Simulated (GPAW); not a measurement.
## GaP (honeycomb monolayer): G0W0 on several meshes in GPAW

Wanted: mesh dependence and cost of G0W0 for GaP (honeycomb monolayer).

Method: LDA and many-body steps on it, plane waves, in GPAW 26.7.0.

**1. The starting structure**

The cell holds 2 atoms: 1 Ga and 1 P. Cell: a = 3.850 Å, b = 3.850 Å, c = 11.400 Å, α = 90.0°, β = 90.0°, γ = 120.0°. Vacuum lies along c.

Structure file:

```xyz
2
Lattice="3.8499 0.0000 0.0000 -1.9250 3.3341 0.0000 0.0000 0.0000 11.4000" Properties=species:S:1:pos:R:3
Ga    0.0000    2.2228    5.4830
P     1.9250    1.1114    5.9170
```

The structure was relaxed with LDA. The runs that relaxed it are not among those shown.

**2. Empty states on the mesh, 9×9×1 mesh, 342 bands**

This step: GPAW 26.7.0; DFT, LDA, plane waves, PAW.

The sums over transitions need many empty states on a uniform mesh; this step solves for them.

The input, run.py:

```python
import json
import numpy as np
from gpaw.mpi import world
from gpaw import GPAW

calc = GPAW('gs.gpw').fixed_density(kpts={'size': (9, 9, 1), 'gamma': True},
    parallel={'domain': 1, 'band': 1},
    txt='nscf.txt')
calc.diagonalize_full_hamiltonian(nbands=342)
calc.write('full.gpw', mode='all')
res = {}
kpts = calc.get_ibz_k_points()
res['kpts'] = kpts
res['eigenvalues'] = [calc.get_eigenvalues(kpt=k) for k in range(len(kpts))]
res['n_electrons'] = calc.get_number_of_electrons()

if world.rank == 0:
    with open('result.json', 'w') as f:
        json.dump(res, f, default=lambda x: x.tolist())
```

Run with:

```
$ mpirun -n 4 gpaw python run.py
```

Numbers of over 12 decimals in the logs are rounded to 6 here.

Log:

```text
Diagonalizing LCAO Hamiltonian
Converting LCAO to pw mode
convergence criteria:
- Maximum integral of absolute [eigenst]ate change: 4e-08 eV^2 / valence electron
maximum number of iterations: 100

SCF iterations
|iter     |     time |      energy | eigst |  dens |
|iter:   1|  |             | +1.08 |       |
|iter:   2|  |             | +0.10 |       |
|iter:   3|  |             | -0.89 |       |
[...]
|iter:   9|  |             | -6.49 |       |
|iter:  10|  |             | -7.25 |       |
|iter:  11|  |             | -7.68c|       |
SCF steps: 11
  __  _  _
 | _ |_)|_||  |
 |__||  | ||/\| - 26.7.0

Input parameters:
  mode=PW(ecut=450.000000),
  convergence={'density': 1e-06, 'bands': -3},
  gpts=array([20, 20, 56]),
  kpts=MonkhorstPack(size=(9, 9, 1), gamma=True),
  maxiter=100,
  nbands=11,
  occupations=Occupations(name='fermi-dirac', width=0.001, fixmagmom=False),
  parallel={'domain': 1, 'band': 1},
  xc=XC(name='LDA')
Matrix size: 3193x3193
# Writing to full.gpw (mode='all')
  [... matrices ...]

timing:  # [seconds]
  Total: 74.041  # ━━━━━━━━━━━━━━━━━━━━━━━━━━━━━━━━━━━━━━━━━━━━━━━━━━━━━━━━━━
```

Run time: 77 s. Hardware: 4 MPI ranks of Arm Neoverse V2, shared host; peak memory 3.9 GiB; 5.1 min of CPU time.

This step gave:

* gap: 1.854 eV
* k of the valence top: 0.3333, 0.3333, 0
* k of the conduction bottom: 0, 0, 0
* least direct gap: 2.093 eV
* k points computed: 12
* lowest point of the top converged band, above the valence top: 100.3010 eV

On this mesh the gap is 1.854 eV.

**3. 9×9×1**

Now the one-shot GW correction: screening in the RPA, then the self-energy of the levels asked for.

This step: G0W0 on LDA, plane waves, PAW.

The input, run.py:

```python
import json
import numpy as np
from gpaw.mpi import world
from gpaw.response.g0w0 import G0W0

gw = G0W0('full.gpw',
    filename='gw',
    kpts=[0, 6],
    bands=(2, 6),
    ecut=60,
    nbands=154,
    truncation='2D',
    integrate_gamma='sphere',
    q0_correction=True,
    frequencies={'type': 'nonlinear', 'domega0': 0.15, 'omega2': 15.0},
    eta=0.1,
    nblocksmax=True)
gw.calculate()
res = {mode: {k: v for k, v in r.items() if k != 'sigma_eskwn'}
       for mode, r in gw.all_results.items()}

if world.rank == 0:
    with open('result.json', 'w') as f:
        json.dump(res, f, default=lambda x: x.tolist())
```

Run with:

```
$ mpirun -n 4 gpaw python run.py
```

Log:

```text
Using integrator: PointIntegrator
NonLinearFrequencyDescriptor(from 0.000 to 72.497 eV, 162 points)
Nonperiodic BCs:  [False False  True]
Using integrator: PointIntegrator
NonLinearFrequencyDescriptor(from 0.000 to 72.497 eV, 162 points)
Nonperiodic BCs:  [False False  True]
Applying analytical 2D correction to W:
    Evaluating Gamma point contribution to W on a 13x13x1 grid
  ___  _ _ _
 |   || | | |
 | | || | | |
 |__ ||_____|
 |___|

BZ k-points: Symmetries present (total): 6

  [... matrices ...]
81 k-points: 9 x 9 x 1 Monkhorst-Pack grid
12 k-points in the irreducible part of the Brillouin zone
       k-points in crystal coordinates                weights
   0:     0.00000000    0.00000000    0.00000000          1/81
   1:     0.11111111    0.00000000    0.00000000          6/81
   2:     0.22222222   -0.11111111    0.00000000          6/81
   3:     0.22222222    0.00000000    0.00000000          6/81
   4:     0.33333333   -0.11111111    0.00000000         12/81
   5:     0.33333333    0.00000000    0.00000000          6/81
   6:     0.33333333    0.33333333    0.00000000          2/81
   7:     0.44444444   -0.22222222    0.00000000          6/81
   8:     0.44444444   -0.11111111    0.00000000         12/81
   9:     0.44444444    0.00000000    0.00000000          6/81
          ...
  11:     0.44444444    0.44444444    0.00000000          6/81

Distributing spins, k-points and bands (1 x 2 x 4) over 1 process
Number of blocks: 4

Quasi particle states:
k-points (IBZ indices): [0, 6]
Band range: (2, 6)
  [... matrices ...]
Computational parameters:
Plane wave cut-off: 60 eV
Number of bands: 154
Coulomb cutoff: 2D
Broadening: 0.1 eV

fxc modes: GW
Kernel: RPA
Using full-frequency real axis integration
Summing all q:

Calculating screened Coulomb potential
2D Coulomb truncation
NonLinearFrequencyDescriptor(from 0.000 to 72.497 eV, 162 points)
Removing empty qpoint cache files...

Calculating chi0 body with:
    Ground state adapter containing:
    Number of spins: 1
    Number of kpoints: 81
    Number of irreducible kpoints: 12
    Number of completely occupied states: 4
    Number of partially occupied states: 4
    Occupied states memory: 1.3671875 M / cpu

    Linear response parametrization:
    q_c: [0.0, 0.0, 0.0]
    Number of frequency points: 162
    Planewave cutoff: 60.0
    Number of bands: 154
    Number of planewaves: 177
    Broadening (eta): 0.1
    comm.size: 4
    kncomm.size: 1
    blockcomm.size: 4

    Memory estimate of potentially large arrays:
        chi0_wGG: 19.360725 M / cpu
Integrating chi0 body.

Symmetries of q_c:
    Direct symmetries (Uq -> q): 6
    Indirect symmetries (TUq -> q): 6
In total 12 allowed symmetries.

  [... matrices ...]
12 groups of equivalent kpoints. 85.185185% reduction.

Integral kind: spectral function
Integrating chi0 head and wings.

Symmetries of q_c:
    Direct symmetries (Uq -> q): 6
    Indirect symmetries (TUq -> q): 6
In total 12 allowed symmetries.

  [... matrices ...]
12 groups of equivalent kpoints. 85.185185% reduction.

Integral kind: spectral function wings

Calculating chi0 body with:
    Ground state adapter containing:
    Number of spins: 1
    Number of kpoints: 81
    Number of irreducible kpoints: 12
    Number of completely occupied states: 4
    Number of partially occupied states: 4
    Occupied states memory: 1.3671875 M / cpu

[... the further q-points ...]

Results:
f:      Occupation numbers
eps:     KS-eigenvalues [eV]
vxc:     KS vxc [eV]
exx:     Exact exchange [eV]
sigma:   Self-energies [eV]
dsigma:  Self-energy derivatives
Z:       Renormalization factors
qp:      QP-energies [eV]

k-point 0 (0): (0.000, 0.000, 0.000)                GW
band       f     eps     vxc     exx   sigma  dsigma       Z      qp
                                                                   GW
   2   1.000  -3.213 -15.063 -16.687   1.052  -0.353   0.739  -3.636
   3   1.000  -3.213 -15.063 -16.687   1.052  -0.353   0.739  -3.636
   4   0.000  -0.970 -14.580 -10.139  -2.668  -0.330   0.752   0.364
   5   0.000   0.946  -6.407  -3.288  -2.321  -0.285   0.778   1.568

k-point 1 (6): (0.333, 0.333, 0.000)                GW
band       f     eps     vxc     exx   sigma  dsigma       Z      qp
                                                                   GW
   2   1.000  -6.496 -12.522 -15.549   2.306  -0.515   0.660  -6.972
   3   1.000  -2.824 -12.539 -14.266   0.973  -0.404   0.712  -3.362
   4   0.000  -0.731 -10.514  -6.530  -2.681  -0.355   0.738   0.231
   5   0.000   2.778  -7.982  -3.900  -3.246  -0.306   0.766   3.418
```

It took 82 s on 4 MPI ranks; peak memory 1.4 GiB; 5.4 min of CPU time.

This step gave:

| Item | Value |
| --- | --- |
| G0W0 gap on the points computed | 3.592 eV |
| least direct G0W0 gap on the computed points | 3.592 eV |
| Z at the valence top | 0.7121 |
| Z at the conduction bottom | 0.7378 |
| starting gap on the mesh | 1.854 eV |
| k of the valence top | 0.3333, 0.3333, 0 |
| k of the conduction bottom | 0.3333, 0.3333, 0 |

The gap on the mesh goes from 1.85 eV to 3.59 eV, a correction of +1.74 eV.

**4. Empty states on the mesh, 6×6×1 mesh, 164 bands**

This step: DFT, LDA, plane waves, PAW.

The input, run.py:

```python
import json
import numpy as np
from gpaw.mpi import world
from gpaw import GPAW

calc = GPAW('gs.gpw').fixed_density(kpts={'size': (6, 6, 1), 'gamma': True},
    nbands=191,
    convergence={'bands': 164},
    txt='nscf.txt')
calc.write('full.gpw', mode='all')
res = {}
kpts = calc.get_ibz_k_points()
res['kpts'] = kpts
res['eigenvalues'] = [calc.get_eigenvalues(kpt=k) for k in range(len(kpts))]
res['n_electrons'] = calc.get_number_of_electrons()

if world.rank == 0:
    with open('result.json', 'w') as f:
        json.dump(res, f, default=lambda x: x.tolist())
```

Run with:

```
$ mpirun -n 4 gpaw python run.py
```

Log:

```text
Diagonalizing LCAO Hamiltonian
Converting LCAO to pw mode
convergence criteria:
- Maximum integral of absolute [eigenst]ate change: 4e-08 eV^2 / valence electron
maximum number of iterations: 100

SCF iterations
|iter     |     time |      energy | eigst |  dens |
|iter:   1|  |             | +4.75 |       |
|iter:   2|  |             | +3.53 |       |
|iter:   3|  |             | +2.42 |       |
[...]
|iter:  14|  |             | -7.01 |       |
|iter:  15|  |             | -7.33 |       |
|iter:  16|  |             | -7.71c|       |
SCF steps: 16
  __  _  _
 | _ |_)|_||  |
 |__||  | ||/\| - 26.7.0

Input parameters:
  mode=PW(ecut=450.000000),
  convergence={'bands': 164},
  gpts=array([20, 20, 56]),
  kpts=MonkhorstPack(size=(6, 6, 1), gamma=True),
  maxiter=100,
  nbands=191,
  occupations=Occupations(name='fermi-dirac', width=0.001, fixmagmom=False),
  parallel={},
  xc=XC(name='LDA')
# Writing to full.gpw (mode='all')
  [... matrices ...]

timing:  # [seconds]
  Total: 0.046  # ━━━━━━━━━━━━━━━━━━━━━━━━━━━━━━━━━━━━━━━━━━━━━━━━━━━━━━━━━━━
```

Wall time 30 s (4 MPI ranks); peak memory 0.88 GiB.

Numbers from this step:

* gap: 1.854 eV
* k of the valence top: 0.3333, 0.3333, 0
* k of the conduction bottom: 0, 0, 0
* least direct gap: 2.093 eV
* k points computed: 7
* lowest point of the top converged band, above the valence top: 60.0149 eV

On this mesh the gap is 1.854 eV.

**5. 6×6×1**

This step: G0W0 on LDA, plane waves, PAW.

The input, run.py:

```python
import json
import numpy as np
from gpaw.mpi import world
from gpaw.response.g0w0 import G0W0

gw = G0W0('full.gpw',
    filename='gw',
    kpts=[0, 4],
    bands=(2, 6),
    ecut=60,
    nbands=154,
    truncation='2D',
    integrate_gamma='sphere',
    q0_correction=True,
    frequencies={'type': 'nonlinear', 'domega0': 0.15, 'omega2': 15.0},
    eta=0.1,
    nblocksmax=True)
gw.calculate()
res = {mode: {k: v for k, v in r.items() if k != 'sigma_eskwn'}
       for mode, r in gw.all_results.items()}

if world.rank == 0:
    with open('result.json', 'w') as f:
        json.dump(res, f, default=lambda x: x.tolist())
```

Run with:

```
$ mpirun -n 4 gpaw python run.py
```

Log:

```text
Using integrator: PointIntegrator
NonLinearFrequencyDescriptor(from 0.000 to 72.497 eV, 162 points)
Nonperiodic BCs:  [False False  True]
Using integrator: PointIntegrator
NonLinearFrequencyDescriptor(from 0.000 to 72.497 eV, 162 points)
Nonperiodic BCs:  [False False  True]
Applying analytical 2D correction to W:
    Evaluating Gamma point contribution to W on a 19x19x1 grid
  ___  _ _ _
 |   || | | |
 | | || | | |
 |__ ||_____|
 |___|

BZ k-points: Symmetries present (total): 6

  [... matrices ...]
36 k-points: 6 x 6 x 1 Monkhorst-Pack grid + [1/12,1/12,0.000000]
7 k-points in the irreducible part of the Brillouin zone
       k-points in crystal coordinates                weights
   0:     0.00000000    0.00000000    0.00000000          1/36
   1:     0.16666667    0.00000000    0.00000000          6/36
   2:     0.33333333   -0.16666667    0.00000000          6/36
   3:     0.33333333    0.00000000    0.00000000          6/36
   4:     0.33333333    0.33333333    0.00000000          2/36
   5:     0.50000000    0.33333333    0.00000000         12/36
   6:     0.50000000    0.50000000    0.00000000          3/36

Distributing spins, k-points and bands (1 x 2 x 4) over 1 process
Number of blocks: 4

Quasi particle states:
k-points (IBZ indices): [0, 4]
Band range: (2, 6)
  [... matrices ...]
Computational parameters:
Plane wave cut-off: 60 eV
Number of bands: 154
Coulomb cutoff: 2D
Broadening: 0.1 eV

fxc modes: GW
Kernel: RPA
Using full-frequency real axis integration
Summing all q:

Calculating screened Coulomb potential
2D Coulomb truncation
NonLinearFrequencyDescriptor(from 0.000 to 72.497 eV, 162 points)
Removing empty qpoint cache files...

Calculating chi0 body with:
    Ground state adapter containing:
    Number of spins: 1
    Number of kpoints: 36
[...]
q_c: [1.3877787807814457e-17, 1.3877787807814457e-17, 0.0]
    Number of frequency points: 162
    Planewave cutoff: 60.0
    Number of bands: 154
    Number of planewaves: 177
    Broadening (eta): 0.1
    comm.size: 4
    kncomm.size: 1
    blockcomm.size: 4

    Memory estimate of potentially large arrays:
        chi0_wGG: 19.360725 M / cpu
Integrating chi0 body.

Symmetries of q_c:
    Direct symmetries (Uq -> q): 6
    Indirect symmetries (TUq -> q): 6
In total 12 allowed symmetries.

  [... matrices ...]
7 groups of equivalent kpoints. 80.555556% reduction.

Integral kind: spectral function
Integrating chi0 head and wings.

Symmetries of q_c:
    Direct symmetries (Uq -> q): 6
    Indirect symmetries (TUq -> q): 6
In total 12 allowed symmetries.

  [... matrices ...]
7 groups of equivalent kpoints. 80.555556% reduction.

Integral kind: spectral function wings

Calculating chi0 body with:
    Ground state adapter containing:
    Number of spins: 1
    Number of kpoints: 36
    Number of irreducible kpoints: 7
    Number of completely occupied states: 4
    Number of partially occupied states: 4
[... the further q-points ...]

Results:
f:      Occupation numbers
eps:     KS-eigenvalues [eV]
vxc:     KS vxc [eV]
exx:     Exact exchange [eV]
sigma:   Self-energies [eV]
dsigma:  Self-energy derivatives
Z:       Renormalization factors
qp:      QP-energies [eV]

k-point 0 (0): (0.000, 0.000, 0.000)                GW
band       f     eps     vxc     exx   sigma  dsigma       Z      qp
                                                                   GW
   2   1.000  -3.213 -15.063 -16.759   1.071  -0.358   0.736  -3.673
   3   1.000  -3.213 -15.063 -16.759   1.071  -0.358   0.736  -3.673
   4   0.000  -0.970 -14.580 -10.042  -2.714  -0.325   0.755   0.406
[...]
k-point 1 (4): (0.333, 0.333, 0.000)                GW
band       f     eps     vxc     exx   sigma  dsigma       Z      qp
                                                                   GW
[...]
4   0.000  -0.731 -10.514  -6.525  -2.666  -0.353   0.739   0.248
   5   0.000   2.778  -7.982  -3.902  -3.220  -0.251   0.800   3.465
```

Run time: 28 s. Hardware: 4 MPI ranks; peak memory 1.4 GiB; 1.9 min of CPU time.

This step gave:

```yaml
g0w0_gap_on_the_points_computed: 3.633 eV
least_direct_g0w0_gap_on_the_computed_points: 3.633 eV
z_at_the_valence_top: 0.7193
z_at_the_conduction_bottom: 0.7389
starting_gap_on_the_mesh: 1.854 eV
k_of_the_valence_top: 0.3333, 0.3333, 0
k_of_the_conduction_bottom: 0.3333, 0.3333, 0
```

Against G0W0 in GPAW (9×9×1 mesh, 154 bands, screening to 60 eV, full frequency, Hilbert transform), the gap moves by +0.040 eV.

**6. Side by side**

Times are wall times on 4 MPI ranks of Arm Neoverse V2, shared host, good to a factor of about two.

```
  run   mesh  bands  screening cutoff (eV)  DFT gap (eV)  gap on the mesh (eV)  direct (eV)  time
9×9×1  9×9×1    154                     60         1.854                 3.592        3.592  82 s
6×6×1  6×6×1    154                     60         1.854                 3.633        3.633  28 s
```

**7. Outcome**

```json
{
 "9×9×1": "3.592 eV",
 "6×6×1": "3.633 eV",
 "known limits": "not at the basis limit; no spin-orbit coupling"
}
```

**Reading.** 6×6×1: +0.040 eV against 9×9×1. Bands and cutoff are finite, so the gap is not at the basis limit. The miss can reach some tenths of an eV and take either sign; the mesh is an error of its own. These stock PAW sets were not made for GW; the filled d or f shell of Ga lies in the frozen core, which bears on start and correction. In the G0W0 runs levels were corrected at 2 k points alone, so a gap called «on the mesh» is the least over those, and an edge elsewhere would be missed. The many-body steps are scalar-relativistic: spin-orbit coupling is not in them.

[Paths, hosts, dates, memory and timing lines, banners, echoed tables and standing remarks are left out of the program output.]

[Logs are printed without paths, hosts, clocks, repeated set-up lines and the standing remarks that a program may print on its own settings, such as how far it seeks lower states.]

[Runs of the session that timed out or met a known fault of the program may be left out.]

[Hosts, paths, dates, database ids (printed as entryN), source tags and the programs' standing remarks are cut or masked in the printed files.]
